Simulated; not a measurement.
# Pt(100) / 4 layers LiF / Pt(100): current against voltage

How much leaks through the barrier in Pt(100) / 4 layers LiF / Pt(100)?

Method: plane-wave DFT, PBE+D3(BJ), PAW files; relaxation of a short slab with its lowest layers held; PAW set soft_1, in the first sound run; inputs show where later runs differ.

### 1. Set-up

The cell holds 16 atoms: 8 Pt, 4 F and 4 Li. Cell: a = 2.773 Å, b = 2.773 Å, c = 38.765 Å, α = 90.0°, β = 90.0°, γ = 90.0°. It derives from LiF and Pt. Vacuum lies along c.

### 2. Relaxation of a short slab

The distances at the junction aren't known in advance. A short slab of four layers a side finds them cheaply; its lowest layers are held. D3(BJ) dispersion is added in case the barrier binds weakly; it also acts between the metal's atoms, where it tends to overbind.

Contents of input.yaml:

```yaml
crystal:
  lattice:
    - [2.7731313745, 0.0, 0.0]
    - [0.0, 2.7731313745, 0.0]
    - [0.0, 0.0, 38.7648528023]
  atoms:
    - { symbol: Pt, position: [0.5, 0.5, 0.154779383] }
    - { symbol: Pt, position: [0.0, 0.0, 0.2053638651] }
    - { symbol: Pt, position: [0.5, 0.5, 0.2559483471] }
    - { symbol: Pt, position: [0.0, 0.0, 0.3065328291] }
    - { symbol: F, position: [0.0, 0.0, 0.3813428643] }
    - { symbol: Li, position: [0.5, 0.5, 0.3813428643] }
    - { symbol: F, position: [0.5, 0.5, 0.4346510576] }
    - { symbol: Li, position: [0.0, 0.0, 0.4346510576] }
    - { symbol: F, position: [0.0, 0.0, 0.4879592509] }
    - { symbol: Li, position: [0.5, 0.5, 0.4879592509] }
    - { symbol: F, position: [0.5, 0.5, 0.5412674442] }
    - { symbol: Li, position: [0.0, 0.0, 0.5412674442] }
    - { symbol: Pt, position: [0.5, 0.5, 0.6160774794] }
    - { symbol: Pt, position: [0.0, 0.0, 0.6666619614] }
    - { symbol: Pt, position: [0.5, 0.5, 0.7172464434] }
    - { symbol: Pt, position: [0.0, 0.0, 0.7678309255] }
kpoints:
  mp_grid: { grid: [9, 9, 1] }
hamiltonian:
  xc: pbe
  dispersion: d3bj
  pseudopotentials: { kind: paw, paw: { folder: soft_1 } }
scf:
  occupations: { method: fermi_dirac, width: 0.1 }
relax:
  f_tol: 0.03
  max_steps: 80
  constraints: [{ sites: [0, 1] }]
output:
  write_potential: true
  write_density: true
  volumetric_format: npy
```

Run with:

```bash
$ dft run input.yaml --threads 4 --pin off --max-ram 15360MiB --backend cpu --events-out ev --progress --plain --runs-dir out
```

Numbers of over 12 decimals in the logs are rounded to 6 here.

Output:

```text
Warning: crystal.symmetry: narrowed to the stabiliser of the relax constraints — unitary ops 16 → 8; lowered at sites 0, 1, 14, 15 (the operations that carried what is held of a site onto what its image site leaves free; the constrained walk keeps no symmetry that its constraints do not admit)
Engine: dft, aarch64-unknown-linux-gnu
Pseudopotentials: kind: paw
Pseudopotential: Pt, paw, valence charge 18, recommended cutoff 420 eV (normal), soft_1/Pt.paw
Pseudopotential: F, paw, valence charge 7, recommended cutoff 420 eV (normal), soft_1/F.paw
Pseudopotential: Li, paw, valence charge 3, recommended cutoff 420 eV (normal), soft_1/Li.paw
Functional definition: PBE
  parameter kappa = 0.804
  parameter beta = 0.066725
  exchange = pbe_x(kappa = kappa, mu = beta*pi^2/3)
  correlation = pbe_c(beta = beta)
Crystal: 16 atoms, lattice volume = 298.112 Å³
Basis set: ecut = 420 eV, 5925 PW (Γ), exchange–correlation on 40×40×540 points (8 copies of the dense FFT grid, shifted against one another)
Bands: 111, of which v1, the nominal top of the filled ones, is band 92 counted from 1 (91 counted from 0)
Symmetry: 8 space group operations
k-points: 15 of 81
Non-local potential: Pt, projectors of the file, l = 0: 3, l = 1: 2, l = 2: 2, l = 3: 1
Non-local potential: F, projectors of the file, l = 0: 2, l = 1: 2, l = 2: 1
Non-local potential: Li, projectors of the file, l = 0: 3, l = 1: 2, l = 2: 1
PAW form: soft (Blöchl's): semilocal exchange-correlation on the pseudo side does not see the compensation charge
PAW one-centre angular grid: Pt, 590 points (default); XC on 64 Gauss nodes
PAW one-centre angular grid: F, 110 points (default); XC on 64 Gauss nodes
PAW one-centre angular grid: Li, 110 points (default); XC on 96 Gauss nodes
Initial density: superposition of atomic densities (neutral atoms: chi_scale 0, normalization atom)
Initial wavefunctions: pseudopotential atomic-orbital guess
Functional: x = pbe(κ = 0.804, μ = 0.219515), c = pbe(β = 0.066725)
SCF iter   1: F=—  HF=-104272.611814 eV  |F-HF|=—  |Δ(HF+E_count)|=         —  Δρ=8.76e-2  dr2=6.87e1  ethr=3.10e-3  ⟨swp⟩=7.8  Hψ=6961  notcnv=0  defer=21
preconditioner: auto → LDOS  [metal: Δε(μ)=0.056 eV  Ē_g=8.768 eV  σ=0.100 eV  W_gap=0.14  n_scr=82 (ndim 8)  ℏωp=21.9 eV  f_vac=0.307  D(μ)=11.57/eV (n_scr^D=100)  β→1.0]
SCF iter   2: F=—  HF=-104269.801903 eV  |F-HF|=—  |Δ(HF+E_count)|=    2.81e0  Δρ=7.18e-2  dr2=1.63e1  ethr=3.10e-3  ⟨swp⟩=3.4  Hψ=4417  notcnv=0  defer=73
SCF iter   3: F=—  HF=-104265.515873 eV  |F-HF|=—  |Δ(HF+E_count)|=    4.29e0  Δρ=2.30e-2  dr2=2.07e0  ethr=3.10e-3  ⟨swp⟩=2.9  Hψ=3724  notcnv=0  defer=105
SCF iter   4: F=—  HF=-104265.216698 eV  |F-HF|=—  |Δ(HF+E_count)|=   2.99e-1  Δρ=1.19e-2  dr2=6.98e-1  ethr=1.13e-3  ⟨swp⟩=2.3  Hψ=2930  notcnv=0  defer=111
SCF iter   5: F=—  HF=-104265.136278 eV  |F-HF|=—  |Δ(HF+E_count)|=   8.04e-2  Δρ=3.49e-3  dr2=1.38e-1  ethr=3.79e-4  ⟨swp⟩=2.0  Hψ=2611  notcnv=0  defer=120
SCF iter   6: F=—  HF=-104265.131105 eV  |F-HF|=—  |Δ(HF+E_count)|=   5.17e-3  Δρ=1.92e-3  dr2=3.24e-2  ethr=7.50e-5  ⟨swp⟩=2.0  Hψ=2099  notcnv=0  defer=120
SCF iter   7: F=—  HF=-104265.129995 eV  |F-HF|=—  |Δ(HF+E_count)|=   1.11e-3  Δρ=6.77e-4  dr2=5.01e-3  ethr=1.76e-5  ⟨swp⟩=2.0  Hψ=2203  notcnv=0  defer=122
SCF iter   8: F=—  HF=-104265.128872 eV  |F-HF|=—  |Δ(HF+E_count)|=   1.12e-3  Δρ=2.95e-4  dr2=6.49e-4  ethr=2.72e-6  ⟨swp⟩=2.0  Hψ=2204  notcnv=0  defer=122
SCF iter   9: F=—  HF=-104265.128866 eV  |F-HF|=—  |Δ(HF+E_count)|=   6.27e-6  Δρ=1.25e-4  dr2=8.54e-5  ethr=3.53e-7  ⟨swp⟩=2.0  Hψ=2247  notcnv=0  defer=122
SCF iter  10: F=-104265.128855 eV  HF=-104265.128865 eV  |F-HF|=1.02e-5  |Δ(HF+E_count)|=   1.05e-6  Δρ=3.73e-5  dr2=1.39e-5  ethr=1.22e-8  ⟨swp⟩=12.1  Hψ=15871  notcnv=0
SCF 1 converged in 10 iterations: F = -104265.128855 eV  dr2 = 1.39e-5
  greatest PAW one-centre occupation: 1.000 electrons in one spin orbital (limit 2), on the Pt atom at site 13 (counted from 0), in its partial waves of l = 0
relax step   1: F+E_penalty+E_count = -104265.12885482 eV  Δ(F+E_penalty+E_count) = +0.000e0 eV  max|allowed force component| = 1.083e-1 eV/Å  Δτ_max = 0.0000 Å  (10 SCF iters, dr2 threshold 2.25e-5 eV, accepted)
Initial density: handed on by an earlier stage of this run
Initial wavefunctions: those handed on with the density
SCF iter   1: F=—  HF=-104265.235113 eV  |F-HF|=—  |Δ(HF+E_count)|=         —  Δρ=1.46e-2  dr2=6.76e0  ethr=3.10e-3  ⟨swp⟩=5.5  Hψ=4586  notcnv=0  defer=32
preconditioner: auto → LDOS  [metal: Δε(μ)=0.012 eV  Ē_g=10.010 eV  σ=0.100 eV  W_gap=0.03  n_scr=82 (ndim 8)  ℏωp=22.8 eV  f_vac=0.314  D(μ)=14.66/eV (n_scr^D=128)  β→1.0]
SCF iter   2: F=—  HF=-104265.185203 eV  |F-HF|=—  |Δ(HF+E_count)|=   4.99e-2  Δρ=5.65e-3  dr2=2.69e-1  ethr=3.10e-3  ⟨swp⟩=2.0  Hψ=2032  notcnv=0  defer=89
SCF iter   3: F=—  HF=-104265.155777 eV  |F-HF|=—  |Δ(HF+E_count)|=   2.94e-2  Δρ=3.86e-3  dr2=6.03e-2  ethr=1.46e-4  ⟨swp⟩=2.6  Hψ=3072  notcnv=0  defer=105
SCF iter   4: F=—  HF=-104265.141666 eV  |F-HF|=—  |Δ(HF+E_count)|=   1.41e-2  Δρ=5.47e-4  dr2=3.32e-3  ethr=3.28e-5  ⟨swp⟩=2.7  Hψ=2818  notcnv=0  defer=105
SCF iter   5: F=—  HF=-104265.141339 eV  |F-HF|=—  |Δ(HF+E_count)|=   3.27e-4  Δρ=2.90e-4  dr2=6.09e-4  ethr=1.80e-6  ⟨swp⟩=2.9  Hψ=2651  notcnv=0  defer=105
SCF iter   6: F=—  HF=-104265.141314 eV  |F-HF|=—  |Δ(HF+E_count)|=   2.46e-5  Δρ=1.57e-4  dr2=1.77e-4  ethr=3.31e-7  ⟨swp⟩=2.0  Hψ=2012  notcnv=0  defer=105
SCF iter   7: F=—  HF=-104265.141276 eV  |F-HF|=—  |Δ(HF+E_count)|=   3.85e-5  Δρ=7.97e-5  dr2=5.11e-5  ethr=9.60e-8  ⟨swp⟩=1.9  Hψ=1742  notcnv=0  defer=105
SCF iter   8: F=—  HF=-104265.140486 eV  |F-HF|=—  |Δ(HF+E_count)|=   7.90e-4  Δρ=3.06e-5  dr2=6.97e-6  ethr=2.78e-8  ⟨swp⟩=2.0  Hψ=2432  notcnv=0  defer=96
SCF iter   9: F=—  HF=-104265.140486 eV  |F-HF|=—  |Δ(HF+E_count)|=   2.24e-7  Δρ=1.25e-5  dr2=1.25e-6  ethr=3.79e-9  ⟨swp⟩=2.1  Hψ=2329  notcnv=0  defer=96
SCF iter  10: F=-104265.140486 eV  HF=-104265.140486 eV  |F-HF|=1.67e-8  |Δ(HF+E_count)|=   3.77e-8  Δρ=5.29e-6  dr2=9.42e-8  ethr=5.43e-11  ⟨swp⟩=8.9  Hψ=12577  notcnv=0
SCF 2 converged in 10 iterations: F = -104265.140486 eV  dr2 = 9.42e-8
  greatest PAW one-centre occupation: 1.000 electrons in one spin orbital (limit 2), on the Pt atom at site 14 (counted from 0), in its partial waves of l = 0
relax step   2: F+E_penalty+E_count = -104265.14048587 eV  Δ(F+E_penalty+E_count) = -1.163e-2 eV  max|allowed force component| = 1.555e-1 eV/Å  Δτ_max = 0.1949 Å  (10 SCF iters, accepted)
iter 1 solved again at ethr=1.17e-4 eV; its pass at ethr=3.10e-3 eV (dr2=2.15e-1 eV) is discarded
[...]
SCF iter   3: F=—  HF=-104265.149084 eV  |F-HF|=—  |Δ(HF+E_count)|=   1.15e-2  Δρ=1.15e-3  dr2=6.87e-3  ethr=3.31e-5  ⟨swp⟩=2.3  Hψ=2791  notcnv=0  defer=111
SCF iter   4: F=—  HF=-104265.147926 eV  |F-HF|=—  |Δ(HF+E_count)|=   1.16e-3  Δρ=2.47e-4  dr2=6.32e-4  ethr=3.73e-6  ⟨swp⟩=2.9  Hψ=2777  notcnv=0  defer=111
SCF iter   5: F=—  HF=-104265.147211 eV  |F-HF|=—  |Δ(HF+E_count)|=   7.15e-4  Δρ=1.33e-4  dr2=1.66e-4  ethr=3.43e-7  ⟨swp⟩=2.3  Hψ=2486  notcnv=0  defer=115
SCF iter   6: F=—  HF=-104265.147202 eV  |F-HF|=—  |Δ(HF+E_count)|=   9.73e-6  Δρ=6.26e-5  dr2=3.66e-5  ethr=9.03e-8  ⟨swp⟩=2.0  Hψ=2071  notcnv=0  defer=115
SCF iter   7: F=—  HF=-104265.147201 eV  |F-HF|=—  |Δ(HF+E_count)|=   5.25e-7  Δρ=3.95e-5  dr2=1.07e-5  ethr=1.99e-8  ⟨swp⟩=1.9  Hψ=2009  notcnv=0  defer=115
SCF iter   8: F=—  HF=-104265.147201 eV  |F-HF|=—  |Δ(HF+E_count)|=   3.09e-7  Δρ=2.12e-5  dr2=3.79e-6  ethr=5.83e-9  ⟨swp⟩=2.0  Hψ=1923  notcnv=0  defer=115
SCF iter   9: F=-104265.147201 eV  HF=-104265.147201 eV  |F-HF|=1.96e-7  |Δ(HF+E_count)|=   3.46e-9  Δρ=5.77e-6  dr2=3.05e-7  ethr=8.22e-10  ⟨swp⟩=10.7  Hψ=12258  notcnv=0
SCF 3 converged in 9 iterations: F = -104265.147201 eV  dr2 = 3.05e-7
relax step   3: F+E_penalty+E_count = -104265.14720057 eV  Δ(F+E_penalty+E_count) = -6.715e-3 eV  max|allowed force component| = 7.517e-2 eV/Å  Δτ_max = 0.0759 Å  (9 SCF iters, dr2 threshold 1.51e-6 eV, accepted)
[...]
relax step   4: F+E_penalty+E_count = -104265.15387032 eV  Δ(F+E_penalty+E_count) = -6.670e-3 eV  max|allowed force component| = 3.623e-2 eV/Å  Δτ_max = 0.1734 Å  (10 SCF iters, dr2 threshold 1.32e-6 eV, accepted)
SCF iter   1: F=—  HF=-104265.160555 eV  |F-HF|=—  |Δ(HF+E_count)|=         —  Δρ=2.60e-3  dr2=5.89e-2  ethr=7.39e-4  ⟨swp⟩=4.2  Hψ=3262  notcnv=0  defer=109
preconditioner: auto → LDOS  [metal: Δε(μ)=0.013 eV  Ē_g=10.048 eV  σ=0.100 eV  W_gap=0.03  n_scr=82 (ndim 8)  ℏωp=22.8 eV  f_vac=0.318  D(μ)=15.01/eV (n_scr^D=136)  β→1.0]
SCF iter   2: F=—  HF=-104265.158510 eV  |F-HF|=—  |Δ(HF+E_count)|=   2.04e-3  Δρ=1.39e-3  dr2=1.26e-2  ethr=3.20e-5  ⟨swp⟩=2.0  Hψ=2756  notcnv=0  defer=111
SCF iter   3: F=—  HF=-104265.156129 eV  |F-HF|=—  |Δ(HF+E_count)|=   2.38e-3  Δρ=4.83e-4  dr2=1.17e-3  ethr=6.86e-6  ⟨swp⟩=2.4  Hψ=2717  notcnv=0  defer=111
SCF iter   4: F=—  HF=-104265.155918 eV  |F-HF|=—  |Δ(HF+E_count)|=   2.11e-4  Δρ=1.01e-4  dr2=1.20e-4  ethr=6.38e-7  ⟨swp⟩=3.0  Hψ=2962  notcnv=0  defer=111
SCF iter   5: F=—  HF=-104265.155922 eV  |F-HF|=—  |Δ(HF+E_count)|=   3.32e-6  Δρ=4.99e-5  dr2=2.88e-5  ethr=6.53e-8  ⟨swp⟩=2.1  Hψ=2371  notcnv=0  defer=111
SCF iter   6: F=—  HF=-104265.154799 eV  |F-HF|=—  |Δ(HF+E_count)|=   1.12e-3  Δρ=2.72e-5  dr2=6.82e-6  ethr=1.57e-8  ⟨swp⟩=2.0  Hψ=2454  notcnv=0  defer=111
SCF iter   7: F=—  HF=-104265.154799 eV  |F-HF|=—  |Δ(HF+E_count)|=   1.32e-7  Δρ=1.84e-5  dr2=1.98e-6  ethr=3.71e-9  ⟨swp⟩=2.0  Hψ=2023  notcnv=0  defer=111
SCF iter   8: F=—  HF=-104265.154799 eV  |F-HF|=—  |Δ(HF+E_count)|=   3.45e-8  Δρ=8.82e-6  dr2=6.94e-7  ethr=1.08e-9  ⟨swp⟩=2.0  Hψ=2201  notcnv=0  defer=111
SCF iter   9: F=—  HF=-104265.154799 eV  |F-HF|=—  |Δ(HF+E_count)|=   3.59e-8  Δρ=3.34e-6  dr2=1.02e-7  ethr=3.77e-10  ⟨swp⟩=1.9  Hψ=2005  notcnv=0  defer=111
SCF iter  10: F=-104265.154799 eV  HF=-104265.154799 eV  |F-HF|=2.98e-9  |Δ(HF+E_count)|=   1.96e-8  Δρ=1.11e-6  dr2=5.19e-9  ethr=5.43e-11  ⟨swp⟩=9.4  Hψ=10724  notcnv=0
SCF 5 converged in 10 iterations: F = -104265.154799 eV  dr2 = 5.19e-9
relax step   5: F+E_penalty+E_count = -104265.15479939 eV  Δ(F+E_penalty+E_count) = -9.291e-4 eV  max|allowed force component| = 1.807e-2 eV/Å  Δτ_max = 0.0333 Å  (10 SCF iters, accepted)
NSCF: frozen V_eff on 15 k-points
the band table was solved once a step of the walk had ended and its energy, with any forces and stress, was formed, with the checks that follow a solve (8856 applications of the Hamiltonian). They found nothing against the state; the energy, forces and stress were not computed again (output.eigenvalues in the input reference)
WARN: The output density's exchange-correlation potential varies sharply where the density is thin. Do not read a vacuum level from v_tot or v_xc, or from such a field of the output density. On a cell that repeats whose density bears no net charge and no dipole along the vacuum's axis use v_es (v_loc + v_h of the components); under efield.dipole_correction with no amplitude use v_es + v_field, which holds any externa [...]
SCF converged after 10 iterations
Free energy (F): -104265.154799 eV
Harris-Foulkes:  -104265.154799 eV  (|F-HF|=2.98e-9)
Internal energy: -104264.687687 eV  (E = F + TS)
E sigma→0 (E₀):  -104264.921243 eV
Entropy (-TS):   -0.467113 eV (-29.195 meV/atom)
Fermi energy:    8.255923 eV
--- Per-component energies (eV) ---
  E_band       = -3469.852772
  E_kinetic    = 5637.021651
  E_local      = -241978.919560  (includes V_loc(G=0)·N_el)
  E_nonlocal   = 1903.112496
  E_hartree    = 118242.487328
  E_xc         = -2202.611855
  E_vxc        = -2611.983545  (∫ρ·V_xc dr)
  E_paw        = -76788.659070  (= ΣΔE_a)
  E_vpaw       = -2904.077593  (= ΣTr[D̂ρ^β])
  E_aug_tail   = 0.013143  (compensation charges beyond the density's cutoff)
  E_ewald      = 90929.170448
  E_disp       = -6.302267  (pairwise vdW)
  E_smearing   = -0.467113  (= −TS)
  E_closure    = -0.000000  (closes the sum)
  Σ components = -104265.154799   (vs F -104265.154799, Δ=0.00e0)
--- Forces (eV/Å), atoms counted from 1 ---
  atom   1  Pt    -0.00000000     0.00000000     0.10889306
  atom   2  Pt    -0.00000000     0.00000000    -0.11873898
  atom   3  Pt    -0.00000000     0.00000000     0.00832988
  atom   4  Pt    -0.00000000     0.00000000     0.00679046
  atom   5  F      0.00000000     0.00000000    -0.01742020
  atom   6  Li     0.00000000     0.00000000     0.01373216
  atom   7  F     -0.00000000     0.00000000    -0.00058814
  atom   8  Li    -0.00000000     0.00000000     0.00258271
  atom   9  F      0.00000000     0.00000000    -0.00022713
  atom  10  Li     0.00000000     0.00000000     0.00219965
  atom  11  F      0.00000000     0.00000000     0.01157409
  atom  12  Li     0.00000000     0.00000000    -0.01807269
  atom  13  Pt    -0.00000000     0.00000000     0.00331027
  atom  14  Pt     0.00000000     0.00000000    -0.00921215
  atom  15  Pt    -0.00000000     0.00000000     0.00935517
  atom  16  Pt     0.00000000     0.00000000    -0.00249377
  max |Σ_I F_I| component: 1.44e-5 eV/Å
--- Band table (eV; the first three rows and the last of 15) ---
  k-point 0: bands = [... 88 lower, 7.5421, 7.5421, 8.1864, 8.1933, 8.3786, 8.3828, 8.4976, 8.4976, ... 15 higher]
  k-point 1: bands = [... 88 lower, 7.8596, 7.8677, 7.9000, 7.9021, 7.9074, 7.9139, 8.2126, 8.2146, ... 15 higher]
  k-point 2: bands = [... 88 lower, 7.5167, 7.5236, 7.6790, 7.6825, 8.2782, 8.2785, 8.2792, 8.2825, ... 15 higher]
  k-point 14: bands = [... 88 lower, 8.9325, 8.9402, 9.0678, 9.0778, 10.6175, 10.6253, 12.2273, 12.2353, ... 15 higher]
--- Relaxed structure (5 steps of the walk, 5 accepted, 0 SCFs on fresh bases) ---
  F+E_penalty+E_count = -104265.15479939 eV   max|allowed force component| = 1.807e-2 eV/Å
  atoms:
    - { symbol: Pt, position: [0.500000, 0.500000, 0.154779383] }
    - { symbol: Pt, position: [0.0, 0.0, 0.205364] }
    - { symbol: Pt, position: [0.500000, 0.500000, 0.255871] }
    - { symbol: Pt, position: [0, 0.0, 0.306315] }
    - { symbol: F, position: [0, 0.0, 0.377234] }
    - { symbol: Li, position: [0.500000, 0.500000, 0.376680] }
    - { symbol: F, position: [0.500000, 0.500000, 0.429429] }
    - { symbol: Li, position: [0, 0.0, 0.429511] }
    - { symbol: F, position: [0, 0.0, 0.481869] }
    - { symbol: Li, position: [0.500000, 0.500000, 0.481686] }
    - { symbol: F, position: [0.500000, 0.500000, 0.534080] }
    - { symbol: Li, position: [0, 0.0, 0.534591] }
    - { symbol: Pt, position: [0.500000, 0.500000, 0.604702] }
    - { symbol: Pt, position: [0, 0.0, 0.655175] }
    - { symbol: Pt, position: [0.500000, 0.500000, 0.705702] }
    - { symbol: Pt, position: [0, 0.0, 0.755906] }
```

Elapsed: 1.7 min, on 4 threads of Arm Neoverse V1, shared host; peak memory 1.1 GiB.

The steps of the relaxation:

```tsv
step	energy less that of the first step (eV)	largest force component (eV/Å)
1	0.0000	0.1083
2	-0.0116	0.1555
3	-0.0183	0.0752
4	-0.0250	0.0362
5	-0.0259	0.0181
```

The atoms that moved most (Å):

```tsv
atom	dx	dy	dz	length
Pt16	0.000	0.000	-0.462	0.462
Pt15	0.000	0.000	-0.448	0.448
Pt14	0.000	0.000	-0.445	0.445
Pt13	0.000	0.000	-0.441	0.441
F11	0.000	0.000	-0.279	0.279
Li12	0.000	0.000	-0.259	0.259
Li10	0.000	0.000	-0.243	0.243
F9	0.000	0.000	-0.236	0.236
```

Numbers from this step:

- free energy: -104265.1548 eV
- energy at zero smearing: -104264.9212 eV
- Fermi energy: 8.256 eV

The largest force component on a free atom ends at 0.018 eV/Å, under the tolerance of 0.03, after 5 steps.

[end of part 1 of 2]

[Logs are printed without paths, hosts, clocks, repeated set-up lines and the standing remarks that a program may print on its own settings, such as how far it seeks lower states.]

[Hosts, paths, dates, database ids (printed as entryN), source tags and the programs' standing remarks are cut or masked in the printed files.]
